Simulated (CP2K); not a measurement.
# Core excitations of ethylene

Where do the core excitations of ethylene lie (C K edge), and which settings decide that?

Calculated with CP2K 2026.2; linear-response TDDFT with core-valence separation, all-electron GAPW.

**1. The structure**

Bond lengths: C1–C2 1.336 Å, C1–H3 1.085 Å, C1–H4 1.085 Å, C2–H5 1.085 Å, C2–H6 1.085 Å. Angles: C1–C2–H5 121.0°, C1–C2–H6 121.1°, H5–C2–H6 117.9°, C2–C1–H3 121.0°, C2–C1–H4 121.1°, H3–C1–H4 117.9°.

**2. Relaxing the start structure**

The start structure is a rough guess, built from the bonding pattern.

run.inp reads:

```
&GLOBAL
  PROJECT mol
  RUN_TYPE GEO_OPT
  PRINT_LEVEL LOW
  PREFERRED_DIAG_LIBRARY SCALAPACK
&END GLOBAL
&MOTION
  &GEO_OPT
    OPTIMIZER BFGS
    MAX_ITER 60
    MAX_FORCE 6.0E-4
    MAX_DR 6.0E-3
    RMS_DR 3.0E-3
  &END GEO_OPT
&END MOTION
&FORCE_EVAL
  &DFT
    BASIS_SET_FILE_NAME BASIS_MOLOPT_UZH
    POTENTIAL_FILE_NAME POTENTIAL_UZH
    CHARGE 0
    &MGRID
      CUTOFF 320
      REL_CUTOFF 40
    &END MGRID
    &SCF
      EPS_SCF 1.0E-6
      MAX_SCF 60
    &END SCF
    &XC
      &XC_FUNCTIONAL PBE
      &END XC_FUNCTIONAL
    &END XC
  &END DFT
  &SUBSYS
    &CELL
      ABC 10 10 10
      PERIODIC XYZ
    &END CELL
    &TOPOLOGY
      &CENTER_COORDINATES
      &END CENTER_COORDINATES
    &END TOPOLOGY
    &COORD
      C    -0.666700   -0.039600   -0.004700
      C     0.666700    0.039600    0.004700
      H    -1.281000    0.844100    0.136700
      H    -1.170100   -0.989600   -0.154000
      H     1.281000   -0.844100   -0.136700
      H     1.170100    0.989600    0.154000
    &END COORD
    &KIND C
      BASIS_SET TZV2P-MOLOPT-PBE-GTH-q4
      POTENTIAL GTH-PBE-q4
    &END KIND
    &KIND H
      BASIS_SET TZV2P-MOLOPT-PBE-GTH-q1
      POTENTIAL GTH-PBE-q1
    &END KIND
  &END SUBSYS
&END FORCE_EVAL
```

Run with:

```console
> OMP_NUM_THREADS=2 cp2k.psmp -i run.inp -o run.out
```

Numbers of over 12 decimals in the logs are rounded to 6 here.

Output:

```text
 [... set-up and first SCF ...]
    12 DIIS/Diag.  0.51E-06    0.3     0.00000040       -13.7240862650 -2.07E-12
  *** SCF run converged in    12 steps ***
  Electronic density on regular grids:        -11.9999999998        0.0000000002
  Core density on regular grids:               11.9999999990       -0.0000000010
  Total charge density on r-space grids:       -0.0000000008
  Total charge density g-space grids:          -0.0000000008
  Overlap energy of the core charge distribution:               2.30728e-06
[...]
Total charge density on r-space grids:       -0.0000000009
  Total charge density g-space grids:          -0.0000000009
  Overlap energy of the core charge distribution:               2.14212e-06
  Self energy of the core charge distribution:                -32.288646
  Core Hamiltonian energy:                                     10.261218
  Hartree energy:                                              13.166722
  Exchange-correlation energy:                                 -4.863522
  Total energy:                                               -13.724225
 ENERGY| Total FORCE_EVAL ( QS ) energy [hartree]            -13.724225
```

Elapsed: 15 s, on 2 threads of Arm Neoverse V2, shared host; peak memory 0.58 GiB; 27 s of CPU time.

The optimisation converged. Bond lengths (Å): C1–C2 1.334, C–H 1.091.

**3. C K edge, PBEh(45%), aug-cc-pVTZ**

One atom of each bonding pattern is excited: C1 (bonded to C and 2 H), counted 2 times.

run.inp reads:

```
&GLOBAL
  PROJECT mol
  RUN_TYPE ENERGY
  PRINT_LEVEL LOW
  PREFERRED_DIAG_LIBRARY SCALAPACK
&END GLOBAL
&FORCE_EVAL
  &DFT
    BASIS_SET_FILE_NAME EMSL_BASIS_SETS
    POTENTIAL_FILE_NAME POTENTIAL
    AUTO_BASIS RI_XAS MEDIUM
    CHARGE 0
    &MGRID
      CUTOFF 300
      REL_CUTOFF 50
      NGRIDS 5
    &END MGRID
    &QS
      METHOD GAPW
    &END QS
    &POISSON
      PERIODIC NONE
      PSOLVER WAVELET
    &END POISSON
    &SCF
      SCF_GUESS ATOMIC
      EPS_SCF 1.0E-07
      MAX_SCF 60
    &END SCF
    &XC
      &XC_FUNCTIONAL
        &HYB_GGA_XC_PBEH
          _BETA 0.45
        &END HYB_GGA_XC_PBEH
      &END XC_FUNCTIONAL
      &HF
        FRACTION 0.45
        &MEMORY
          MAX_MEMORY 3000
        &END MEMORY
      &END HF
    &END XC
    &XAS_TDP
      &DONOR_STATES
        DEFINE_EXCITED BY_INDEX
        ATOM_LIST 1
        STATE_TYPES 1s
        N_SEARCH 2
        LOCALIZE
      &END DONOR_STATES
      TAMM_DANCOFF T
      N_EXCITED 30
      GRID C 150 200
      &KERNEL
        RI_REGION 3
        &XC_FUNCTIONAL
          &HYB_GGA_XC_PBEH
            _BETA 0.45
          &END HYB_GGA_XC_PBEH
        &END XC_FUNCTIONAL
        &EXACT_EXCHANGE
          FRACTION 0.45
        &END EXACT_EXCHANGE
      &END KERNEL
    &END XAS_TDP
    &LOCALIZE
    &END LOCALIZE
  &END DFT
  &SUBSYS
    &CELL
      ABC 11 11 11
      PERIODIC NONE
    &END CELL
    &TOPOLOGY
      &CENTER_COORDINATES
      &END CENTER_COORDINATES
    &END TOPOLOGY
    &COORD
      C    -0.665870   -0.039091   -0.004487
      C     0.665870    0.039091    0.004487
      H    -1.292816    0.842460    0.136602
      H    -1.182442   -0.988341   -0.153679
      H     1.292816   -0.842460   -0.136602
      H     1.182442    0.988341    0.153679
    &END COORD
    &KIND C
      BASIS_SET aug-cc-pVTZ
      POTENTIAL ALL
    &END KIND
    &KIND H
      BASIS_SET aug-cc-pVTZ
      POTENTIAL ALL
    &END KIND
  &END SUBSYS
&END FORCE_EVAL
```

Output:

```text
[banner, memory and clock lines left out]
 [... set-up lines ...]
 [... banner ...]
 TOTAL NUMBERS AND MAXIMUM NUMBERS
  Total number of            - Atomic kinds:                                   2
                             - Atoms:                                          6
                             - Shell sets:                                    62
                             - Shells:                                        64
                             - Primitive Cartesian functions:                 88
                             - Cartesian basis functions:                    210
                             - Spherical basis functions:                    184
  Maximum angular momentum of the orbital basis functions:                     3
 SCF PARAMETERS         Density guess:                                    ATOMIC
                        max_scf:                                              60
                        max_scf_history:                                       0
                        max_diis:                                              4
                        eps_scf:                                        1.00E-07
                        eps_scf_history:                                0.00E+00
                        eps_diis:                                       1.00E-01
                        eps_eigval:                                     1.00E-05
                        level_shift [a.u.]:                             0.000000
                        Mixing method:                           DIRECT_P_MIXING
                        No outer SCF
 Extrapolation method: initial_guess
 Number of electrons:                                                         16
 Number of occupied orbitals:                                                  8
 Number of molecular orbitals:                                                 8
 Number of orbital functions:                                                184
 Number of independent orbital functions:                                    184
 SCF WAVEFUNCTION OPTIMIZATION
  Step     Update method      Time    Convergence         Total energy    Change
     1 P_Mix/Diag. 0.40E+00    7.2     0.19972649       -78.7722748076 -7.88E+01
     2 P_Mix/Diag. 0.40E+00    1.6     0.13979015       -78.6002817896  1.72E-01
     3 P_Mix/Diag. 0.40E+00    1.6     0.09743710       -78.5411048789  5.92E-02
     4 DIIS/Diag.  0.92E-02    1.6     0.07145468       -78.5232608830  1.78E-02
     5 DIIS/Diag.  0.27E-02    1.6     0.00276353       -78.5226926937  5.68E-04
     6 DIIS/Diag.  0.75E-03    1.6     0.00130678       -78.5227020705 -9.38E-06
     7 DIIS/Diag.  0.17E-02    1.6     0.00089699       -78.5226992561  2.81E-06
     8 DIIS/Diag.  0.63E-04    1.6     0.00003723       -78.5227031751 -3.92E-06
     9 DIIS/Diag.  0.29E-04    1.6     0.00000540       -78.5227031821 -6.98E-09
    10 DIIS/Diag.  0.62E-05    1.6     0.00000242       -78.5227031827 -6.19E-10
    11 DIIS/Diag.  0.69E-06    1.6     0.00000051       -78.5227031827 -3.42E-11
    12 DIIS/Diag.  0.17E-06    1.6     0.00000012       -78.5227031827 -9.81E-13
    13 DIIS/Diag.  0.11E-07    1.6     6.8409E-09       -78.5227031827 -1.42E-14
  *** SCF run converged in    13 steps ***
  Electronic density on regular grids:        -12.5209832661        3.4790167339
  Core density on regular grids:               16.0000000000       -0.0000000000
  Hard and soft densities (Lebedev):          -99.0360272786      -95.5570105844
  Total Rho_soft + Rho1_hard - Rho1_soft      -15.9999999602
  Total charge density (r-space):               0.0000000398
  Total Rho_soft + Rho0_soft (g-space):         0.0000000161
  Overlap energy of the core charge distribution:               8.01991e-06
  Self energy of the core charge distribution:                -63.867389
  Core Hamiltonian energy:                                    -12.750294
  Hartree energy:                                              26.181934
  Exchange-correlation energy:                                 -3.082174
  Hartree-Fock Exchange energy:                                -5.276988
  GAPW| Exc from hard and soft atomic rho1:                    -3.831394
  GAPW| local Eh = 1 center integrals:                        -15.896405
  Total energy:                                               -78.522703
  !===========================================================================!
  !                              XAS TDP                                      !
  !    Starting TDDFPT driven X-rays absorption spectroscopy calculations     !
  !===========================================================================!
  # Create and initialize the XAS_TDP environment
 LOCALIZE| The spread relative to a set of orbitals is computed
 LOCALIZE| Orbitals to be localized: Those with index between          1 and        2
 LOCALIZE| Spread defined by the Berry phase operator
 LOCALIZE| Optimal unitary transformation generated by Jacobi algorithm
  XAS_TDP| Reference calculation: Restricted Closed-Shell Kohn-Sham
  XAS_TDP| Tamm-Dancoff Approximation (TDA): On
  XAS_TDP| Transition Dipole Representation: VELOCITY
  XAS_TDP| EPS_PGF_XAS: 1.0E-05 (= EPS_PGF_ORB)
  XAS_TDP| EPS_FILTER: 1.0E-10
  XAS_TDP| Radial Grid(s) Info: Kind,  na,  nr
                                   C, 150, 200
  XAS_TDP| RI Region's Radius:  3.00 Ang
  XAS_TDP| XC Kernel Functional(s) used for the kernel:
 [... set-up lines ...]
  XAS_TDP| Exact Exchange Kernel: Yes
  EXACT_EXCHANGE| Scale: 0.450
  EXACT_EXCHANGE| Potential : Coulomb
  EXACT_EXCHANGE| EPS_SCREENING: 1.0E-08
  XAS_TDP| Overlap matrix occupation:  1.00
  # Localizing core orbitals for better identification
    Spread Functional     sum_in -w_i ln(|z_in|^2)    sum_in w_i(1-|z_in|^2)
                          sum_in w_i(1-|z_in|^2)/n
    Initial Spread (Berry) :                 3.4545514334        3.2159265372
                                             1.6079632686
    Localization by iterative Jacobi rotation
    Localization  for spin   1 converged in      1 iterations
    Spread Functional     sum_in -w_i ln(|z_in|^2)    sum_in w_i(1-|z_in|^2)
                          sum_in w_i(1-|z_in|^2)/n
    Total Spread (Berry) :                   0.1972048693        0.1969090705
                                             0.0984545352
  # Diagonalize localized MOs wrt the KS matrix in the subspace of each excited
    atom for better donor state identification.
  # Assign the relevant subset of the    2  lowest energy MOs to excited atoms
                    Associated    Associated        Distance to   MO spread (Ang^2)
  Spin  MO index    atom index     atom kind    MO center (Ang)   -w_i ln(|z_ij|^2)
     1         1             1             C          1.589E-05           2.761E-02
  # Integrating the xc kernel on the atomic grids ...
      Excited atom, natoms in RI_REGION:
                 1                    6
  # Computing the RI 3-center Coulomb integrals ...
  # Computing the RI 3-center Exchange integrals for batch    1(/   1) of 1 atoms of kind: C
  # Start of calculations for donor state of type 1s for atom   1 of kind C
    The following localized MO(s) have been associated with the donor state(s)
    based on the overlap with the components of a minimal STO basis:
                                             Spin   MO index     overlap(sum)
                                                1          1          1.00952
    The next best overlap for spin 1 is 0.00000 for MO with index    1
    Mulliken population analysis retricted to the associated MO(s) yields:
                                                  Spin  MO index     charge
                                                     1         1      1.011
    Calculations done:
    First singlet XAS excitation energy (eV):                280.527413
  !===========================================================================!
  !     End of TDDFPT driven X-rays absorption spectroscopy calculations      !
  !===========================================================================!
 ENERGY| Total FORCE_EVAL ( QS ) energy [hartree]            -78.522703
```

Run time: 32 s. Hardware: 2 threads; peak memory 1.8 GiB; 58 s of CPU time.

184 basis functions. The leading line of an atom is its first one with 35 % of the strongest within 2.5 eV of its lowest line over the strength cut. The first lines with a strength over 0.0015, states within 0.01 eV together:

| atom | energy (eV) | states | strength, one atom |
| --- | --- | --- | --- |
| C1 (bonded to C and 2 H), 2 alike | 280.53 | 1 | 0.0537 |
|  | 283.71 | 1 | 0.0060 |
|  | 284.23 | 1 | 0.0189 |
|  | 285.21 | 1 | 0.0051 |
|  | 285.70 | 1 | 0.0028 |
|  | 286.21 | 1 | 0.0075 |
|  | 286.28 | 1 | 0.0124 |

On this uncorrected scale the thresholds (GW2X ionisation energy less its shift, from the run below) lie at C1 285.7 eV; lines above them are discretised continuum.

Broadened with Gaussians of full width 0.5 eV, alike atoms added (oscillator strength per eV; rows of zeros left out):

| E (eV) | sum |
| --- | --- |
| 280.00 | 0.010 |
| 280.25 | 0.087 |
| 280.50 | 0.199 |
| 280.75 | 0.116 |
| 281.00 | 0.017 |
| 281.25 | 0.001 |
| 283.25 | 0.002 |
| 283.50 | 0.014 |
| 283.75 | 0.028 |
| 284.00 | 0.050 |
| 284.25 | 0.071 |
| 284.50 | 0.031 |
| 284.75 | 0.006 |
| 285.00 | 0.012 |
| 285.25 | 0.020 |
| 285.50 | 0.015 |
| 285.75 | 0.016 |
| 286.00 | 0.041 |
| 286.25 | 0.076 |
| 286.50 | 0.049 |
| 286.75 | 0.017 |
| 287.00 | 0.005 |
| 287.25 | 0.002 |
| 287.50 | 0.009 |
| 287.75 | 0.015 |
| 288.00 | 0.008 |
| 288.25 | 0.001 |
| 289.25 | 0.001 |
| 289.50 | 0.005 |
| 289.75 | 0.017 |
| 290.00 | 0.057 |
| 290.25 | 0.069 |
| 290.50 | 0.034 |
| 290.75 | 0.050 |
| 291.00 | 0.055 |
| 291.25 | 0.022 |
| 291.50 | 0.045 |
| 291.75 | 0.091 |
| 292.00 | 0.056 |
| 292.25 | 0.012 |
| 292.50 | 0.001 |
| 292.75 | 0.001 |
| 293.00 | 0.004 |

**4. GW2X correction, C K edge**

Changed: GW2X switched on. The orbitals of the earlier run with this functional and basis are copied in, so most of the SCF is skipped.

run.inp: that of step 3 with these lines changed.

```diff
@@ -25,3 +25,3 @@
     &SCF
-      SCF_GUESS ATOMIC
+      SCF_GUESS RESTART
       EPS_SCF 1.0E-07
@@ -64,2 +64,4 @@
       &END KERNEL
+      &GW2X
+      &END GW2X
     &END XAS_TDP
```

Output:

```text
 [... SCF ...]
 Total energy:                                               -78.522703
 [...]
  # Start of calculations for donor state of type 1s for atom   1 of kind C
    The following localized MO(s) have been associated with the donor state(s)
    based on the overlap with the components of a minimal STO basis:
                                             Spin   MO index     overlap(sum)
                                                1          2          1.00952
    The next best overlap for spin 1 is 0.00000 for MO with index    1
    Mulliken population analysis retricted to the associated MO(s) yields:
                                                  Spin  MO index     charge
                                                     1         2      1.011
    - GW2X correction for donor MO with spin  1 and MO index    2:
                             iteration                convergence (eV)
                                     1                       12.040231
                                     2                        2.182297
                                     3                        0.027805
                                     4                        0.000004
      Final GW2X shift for this donor MO (eV):   4.833921
    Calculations done:
    First singlet XAS excitation energy (eV):                285.361334
    Ionization potentials for XPS (GW2X):                    290.572739
  !===========================================================================!
  !     End of TDDFPT driven X-rays absorption spectroscopy calculations      !
  !===========================================================================!
 ENERGY| Total FORCE_EVAL ( QS ) energy [hartree]            -78.058787
```

Run time: 14 s. Hardware: 2 threads; peak memory 2 GiB.

The closing ENERGY line (-78.059 Ha) differs from the SCF total energy (-78.523 Ha); it is printed after the GW2X step and isn't used here.

Against PBEh(45%) in aug-cc-pVTZ, the leading line moves by +4.83 eV, to 285.36 eV.

| atom | GW2X shift (eV) | core ionisation energy (eV) | leading line (eV) | term value (eV) |
| --- | --- | --- | --- | --- |
| C1 | 4.83 | 290.57 | 285.36 | 5.21 |

**5. Another functional, C K edge**

Changed: functional from PBEh(45%) to PBEh(60%).

run.inp: that of step 3 with these lines changed.

```diff
@@ -32,3 +32,3 @@
         &HYB_GGA_XC_PBEH
-          _BETA 0.45
+          _BETA 0.60
         &END HYB_GGA_XC_PBEH
@@ -36,3 +36,3 @@
       &HF
-        FRACTION 0.45
+        FRACTION 0.6
         &MEMORY
@@ -57,3 +57,3 @@
           &HYB_GGA_XC_PBEH
-            _BETA 0.45
+            _BETA 0.60
           &END HYB_GGA_XC_PBEH
@@ -61,3 +61,3 @@
         &EXACT_EXCHANGE
-          FRACTION 0.45
+          FRACTION 0.6
         &END EXACT_EXCHANGE
```

Output:

```text
 [... SCF ...]
 Total energy:                                               -78.531962
 [...]
  # Start of calculations for donor state of type 1s for atom   1 of kind C
    The following localized MO(s) have been associated with the donor state(s)
    based on the overlap with the components of a minimal STO basis:
                                             Spin   MO index     overlap(sum)
                                                1          2          1.00752
    The next best overlap for spin 1 is 0.00000 for MO with index    1
    Mulliken population analysis retricted to the associated MO(s) yields:
                                                  Spin  MO index     charge
                                                     1         2      1.009
    Calculations done:
    First singlet XAS excitation energy (eV):                284.408912
  !===========================================================================!
  !     End of TDDFPT driven X-rays absorption spectroscopy calculations      !
  !===========================================================================!
 ENERGY| Total FORCE_EVAL ( QS ) energy [hartree]            -78.531962
```

Wall time 29 s (2 threads); peak memory 1.9 GiB.

Against PBEh(45%) in aug-cc-pVTZ, the leading line moves by +3.88 eV, to 284.41 eV; the strength of C1's goes from 0.0537 to 0.0636. The next line of C1 over the strength cut lies 4.05 eV higher, against 3.18.

(Part 1 of 2 ends here.)

[Banner, clock and machine lines of the logs are left out without a mark of their own.]

[Logs are printed without paths, hosts, clocks, repeated set-up lines and the standing remarks that a program may print on its own settings, such as how far it seeks lower states.]

[Hosts, paths, dates, database ids (printed as entryN), source tags and the programs' standing remarks are cut or masked in the printed files.]
